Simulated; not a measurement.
# V_N in GaN (F-43m): charge-transition levels and formation energies

Charge states of V_N in GaN (F-43m), set against the band edges. Model: a cell of 54 host atoms with 1 N taken out.

Program: an electronic-structure code. Level of theory: place-levels on r2SCAN runs: charge-transition levels and formation energies with image-charge correction and potential alignment at the atomic sites; PAW set soft_1. Results are calculated unless marked as measured.

**1. The structure**

The cell holds 53 atoms: 27 Ga and 26 N. Its edges and angles: a = 9.828 Å, b = 9.828 Å, c = 9.828 Å, α = 60.0°, β = 60.0°, γ = 60.0°. It derives from GaN (space group F-43m). Nearest the centre at fractional (0.417, 0.417, 0.417): Ga28 at 2.01 Å, Ga32 at 2.01 Å, Ga44 at 2.01 Å, Ga27 at 2.01 Å, N33 at 3.28 Å, N29 at 3.28 Å, N16 at 3.28 Å, N12 at 3.28 Å.

Structure file:

```xyz
53
Lattice="0.0000 6.9497 6.9497 6.9497 0.0000 6.9497 6.9497 6.9497 0.0000" Properties=species:S:1:pos:R:3 pbc="T T T"
Ga    0.0000    0.0000    0.0000
N     1.1583    1.1583    1.1583
Ga    2.3166    2.3166    0.0000
N     3.4749    3.4749    1.1583
Ga    4.6331    4.6331    0.0000
N     5.7914    5.7914    1.1583
Ga    2.3166    0.0000    2.3166
N     3.4749    1.1583    3.4749
Ga    4.6331    2.3166    2.3166
N     5.7914    3.4749    3.4749
Ga    6.9497    4.6331    2.3166
N     8.1080    5.7914    3.4749
Ga    4.6331    0.0000    4.6331
N     5.7914    1.1583    5.7914
Ga    6.9497    2.3166    4.6331
N     8.1080    3.4749    5.7914
Ga    9.2663    4.6331    4.6331
N    10.4246    5.7914    5.7914
Ga    0.0000    2.3166    2.3166
N     1.1583    3.4749    3.4749
Ga    2.3166    4.6331    2.3166
N     3.4749    5.7914    3.4749
Ga    4.6331    6.9497    2.3166
N     5.7914    8.1080    3.4749
Ga    2.3166    2.3166    4.6331
N     3.4749    3.4749    5.7914
Ga    4.6331    4.6331    4.6331
Ga    6.9497    6.9497    4.6331
N     8.1080    8.1080    5.7914
Ga    4.6331    2.3166    6.9497
N     5.7914    3.4749    8.1080
Ga    6.9497    4.6331    6.9497
N     8.1080    5.7914    8.1080
Ga    9.2663    6.9497    6.9497
N    10.4246    8.1080    8.1080
Ga    0.0000    4.6331    4.6331
N     1.1583    5.7914    5.7914
Ga    2.3166    6.9497    4.6331
N     3.4749    8.1080    5.7914
Ga    4.6331    9.2663    4.6331
N     5.7914   10.4246    5.7914
Ga    2.3166    4.6331    6.9497
N     3.4749    5.7914    8.1080
Ga    4.6331    6.9497    6.9497
N     5.7914    8.1080    8.1080
Ga    6.9497    9.2663    6.9497
N     8.1080   10.4246    8.1080
Ga    4.6331    4.6331    9.2663
N     5.7914    5.7914   10.4246
Ga    6.9497    6.9497    9.2663
N     8.1080    8.1080   10.4246
Ga    9.2663    9.2663    9.2663
N    10.4246   10.4246   10.4246
```

The host's dielectric constants go in as inputs: 6.00 for the electrons alone, 10.56 with the ions, computed on the host (DFPT, PBEsol, on the r2SCAN cell), and a cell off the functional's own equilibrium shifts the ionic part.

The relaxed host is scaled by +3.0 % along all axes; the dielectric constants are those of the unstrained host.

The cell's shortest repeat is 9.8 Å.

**2. What was run first**

Levels follow from differences of total energies between charge states, each relaxed by itself.

Random displacements of about 0.05 Å break the site symmetry at the start, so that the relaxation can reach a distorted minimum if there is one. Forces are taken on a 2×2×2 shifted mesh. The cell holds 1 electron more than the neutral one, with a uniform background that keeps it neutral on the whole.

The sampling was tested on the host first: at the k-points planned (1x1x1 shifted 0.25 0.25 0.25) its energy lies 0.065 eV an atom from the dense-mesh value, so the final energies take a denser sampling.

One of the inputs; charge, spin and start change from state to state.

The input, qm1.relax/input.yaml:

```yaml
crystal:
  lattice:
    - [0.0, 6.94970955, 6.94970955]
    - [6.94970955, 0.0, 6.94970955]
    - [6.94970955, 6.94970955, 0.0]
  atoms:
    - { symbol: Ga, position: [0.0, 0.0, 0.0] }
    - { symbol: "N", position: [0.08333333, 0.08333333, 0.08333333] }
    - { symbol: Ga, position: [0.0, 0.0, 0.33333333] }
    - { symbol: "N", position: [0.08333333, 0.08333333, 0.41666667] }
    - { symbol: Ga, position: [0.0, 0.0, 0.66666667] }
    - { symbol: "N", position: [0.08333333, 0.08333333, 0.75] }
    - { symbol: Ga, position: [0.0, 0.33333333, 0.0] }
    - { symbol: "N", position: [0.08333333, 0.41666667, 0.08333333] }
    - { symbol: Ga, position: [0.0, 0.33333333, 0.33333333] }
    - { symbol: "N", position: [0.08333333, 0.41666667, 0.41666667] }
    - { symbol: Ga, position: [0.0, 0.33333333, 0.66666667] }
    - { symbol: "N", position: [0.08333333, 0.41666667, 0.75] }
    - { symbol: Ga, position: [0.0, 0.66666667, 0.0] }
    - { symbol: "N", position: [0.08333333, 0.75, 0.08333333] }
    - { symbol: Ga, position: [0.0, 0.66666667, 0.33333333] }
    - { symbol: "N", position: [0.08333333, 0.75, 0.41666667] }
    - { symbol: Ga, position: [0.0, 0.66666667, 0.66666667] }
    - { symbol: "N", position: [0.08333333, 0.75, 0.75] }
    - { symbol: Ga, position: [0.33333333, 0.0, 0.0] }
    - { symbol: "N", position: [0.41666667, 0.08333333, 0.08333333] }
    - { symbol: Ga, position: [0.33333333, 0.0, 0.33333333] }
    - { symbol: "N", position: [0.41666667, 0.08333333, 0.41666667] }
    - { symbol: Ga, position: [0.33333333, 0.0, 0.66666667] }
    - { symbol: "N", position: [0.41666667, 0.08333333, 0.75] }
    - { symbol: Ga, position: [0.33333333, 0.33333333, 0.0] }
    - { symbol: "N", position: [0.41666667, 0.41666667, 0.08333333] }
    - { symbol: Ga, position: [0.33333333, 0.33333333, 0.33333333] }
    - { symbol: Ga, position: [0.33333333, 0.33333333, 0.66666667] }
    - { symbol: "N", position: [0.41666667, 0.41666667, 0.75] }
    - { symbol: Ga, position: [0.33333333, 0.66666667, 0.0] }
    - { symbol: "N", position: [0.41666667, 0.75, 0.08333333] }
    - { symbol: Ga, position: [0.33333333, 0.66666667, 0.33333333] }
    - { symbol: "N", position: [0.41666667, 0.75, 0.41666667] }
    - { symbol: Ga, position: [0.33333333, 0.66666667, 0.66666667] }
    - { symbol: "N", position: [0.41666667, 0.75, 0.75] }
    - { symbol: Ga, position: [0.66666667, 0.0, 0.0] }
    - { symbol: "N", position: [0.75, 0.08333333, 0.08333333] }
    - { symbol: Ga, position: [0.66666667, 0.0, 0.33333333] }
    - { symbol: "N", position: [0.75, 0.08333333, 0.41666667] }
    - { symbol: Ga, position: [0.66666667, 0.0, 0.66666667] }
    - { symbol: "N", position: [0.75, 0.08333333, 0.75] }
    - { symbol: Ga, position: [0.66666667, 0.33333333, 0.0] }
    - { symbol: "N", position: [0.75, 0.41666667, 0.08333333] }
    - { symbol: Ga, position: [0.66666667, 0.33333333, 0.33333333] }
    - { symbol: "N", position: [0.75, 0.41666667, 0.41666667] }
    - { symbol: Ga, position: [0.66666667, 0.33333333, 0.66666667] }
    - { symbol: "N", position: [0.75, 0.41666667, 0.75] }
    - { symbol: Ga, position: [0.66666667, 0.66666667, 0.0] }
    - { symbol: "N", position: [0.75, 0.75, 0.08333333] }
    - { symbol: Ga, position: [0.66666667, 0.66666667, 0.33333333] }
    - { symbol: "N", position: [0.75, 0.75, 0.41666667] }
    - { symbol: Ga, position: [0.66666667, 0.66666667, 0.66666667] }
    - { symbol: "N", position: [0.75, 0.75, 0.75] }
  host:
    repeats: [3, 3, 3]
    atoms:
      - { symbol: Ga, position: [0.0, 0.0, 0.0] }
      - { symbol: "N", position: [0.25, 0.25, 0.25] }
total_charge: -1
basis:
  ecutwfc: 500
  xc_grid: 2
hamiltonian:
  xc: r2scan
  pseudopotentials: { kind: paw, paw: { folder: soft_1 } }
kpoints:
  mp_grid: { grid: [2, 2, 2], shift: [0.5, 0.5, 0.5] }
scf:
  occupations: { method: fixed }
  max_iter: 60
output:
  forces: true
  charged_corrections:
    epsilon: 6.0
    static_epsilon: 10.56
    defect_position: [0.416667, 0.416667, 0.416667]
relax:
  f_tol: 0.02
  max_steps: 80
  random_displacement: { amplitude: 0.05, seed: 4252 }
checkpoint:
  write: "../qm1.relax.run"
  compress: false
  write_wavefunctions: true
  write_every: 100000
```

Command:

```sh
dft run input.yaml --threads 4 --pin off --max-ram 15073MiB --backend cpu --events-out ev --progress --plain --runs-dir out
```

The run of this state that the levels use, under r2SCAN:

The input, qm1.point/input.yaml:

```yaml
crystal:
  checkpoint: "../qm1.relax.run"
  host: checkpoint
total_charge: -1
basis:
  ecutwfc: 500
  xc_grid: 2
hamiltonian:
  xc: r2scan
  pseudopotentials: { kind: paw, paw: { folder: soft_1 } }
kpoints:
  mp_grid: { grid: [2, 2, 2], shift: [0.5, 0.5, 0.5] }
scf:
  occupations: { method: fixed }
  max_iter: 60
output:
  forces: true
  eigenvalues: true
  charged_corrections:
    epsilon: 6.0
    static_epsilon: 10.56
    defect_position: [0.416667, 0.416667, 0.416667]
  eigenstates: { localisation: true }
  populations: true
  band_densities: [{ bands: [v1, v1] }, { bands: [c1, c1] }]
  write_density: true
  write_potential: true
  volumetric_format: npy
checkpoint:
  read: "../qm1.relax.run"
  write: "../qm1.point.run"
  compress: false
  write_wavefunctions: false
  write_every: 100000
```

Relaxations under r2SCAN at a 2×2×2 shifted mesh; times on 4 threads of Arm Neoverse V2, shared host:

```tsv
charge	moment (μB)	occupations	outcome	steps	largest displacement against the far atoms (Å)	time
−1	0	fixed	converged	6	0.04	5.9 min
0	1	fixed	converged	6	0.05	14 min
+1	0	fixed	converged	5	0.11	4.8 min
+2	1	fixed	converged	6	0.27	14 min
+3	0	fixed	converged	7	0.43	6.5 min
−1	2	fixed	converged	8	0.09	17 min
```

Single points under r2SCAN at a 2×2×2 shifted mesh; times on 4 threads of Arm Neoverse V2, shared host:

```tsv
charge	moment (μB)	occupations	outcome	time
−1	0	fixed	converged	54 s
0	1	fixed	converged	1.8 min
+1	0	fixed	converged	51 s
+2	1	fixed	converged	1.8 min
+3	0	fixed	converged	52 s
−1	2	fixed	converged	2 min
```

Distances (Å) from the ideal centre to the nearest atoms after relaxation with r2SCAN:

```tsv
charge	moment (μB)	1.	2.	3.	4.	5.	6.
−1	0	Ga 1.97	Ga 1.97	Ga 1.97	Ga 1.99	N 3.27	N 3.27
−1	2	Ga 1.94	Ga 1.95	Ga 1.95	Ga 1.98	N 3.25	N 3.25
0	1	Ga 2.03	Ga 2.03	Ga 2.04	Ga 2.06	N 3.27	N 3.28
+1	0	Ga 2.10	Ga 2.10	Ga 2.11	Ga 2.11	N 3.27	N 3.27
+2	1	Ga 2.27	Ga 2.27	Ga 2.27	Ga 2.28	N 3.27	N 3.28
+3	0	Ga 2.43	Ga 2.43	Ga 2.44	Ga 2.44	N 3.27	N 3.27
```

(Part 1 of 2 ends here.)

[Logs are printed without paths, hosts, clocks, repeated set-up lines and the standing remarks that a program may print on its own settings, such as how far it seeks lower states.]

[Hosts, paths, dates, database ids (printed as entryN), source tags and the programs' standing remarks are cut or masked in the printed files.]

[Where a table of states has a column of steps, it counts the stored structures, which are thinned; the runs took as many ionic steps or more.]

[A defect's name tells the site on which it was built; relaxed atoms can leave that site.]

[For some hosts the program warned that the k-mesh of the response run may be too coarse for force constants and the static dielectric constant; such warnings are not shown here.]
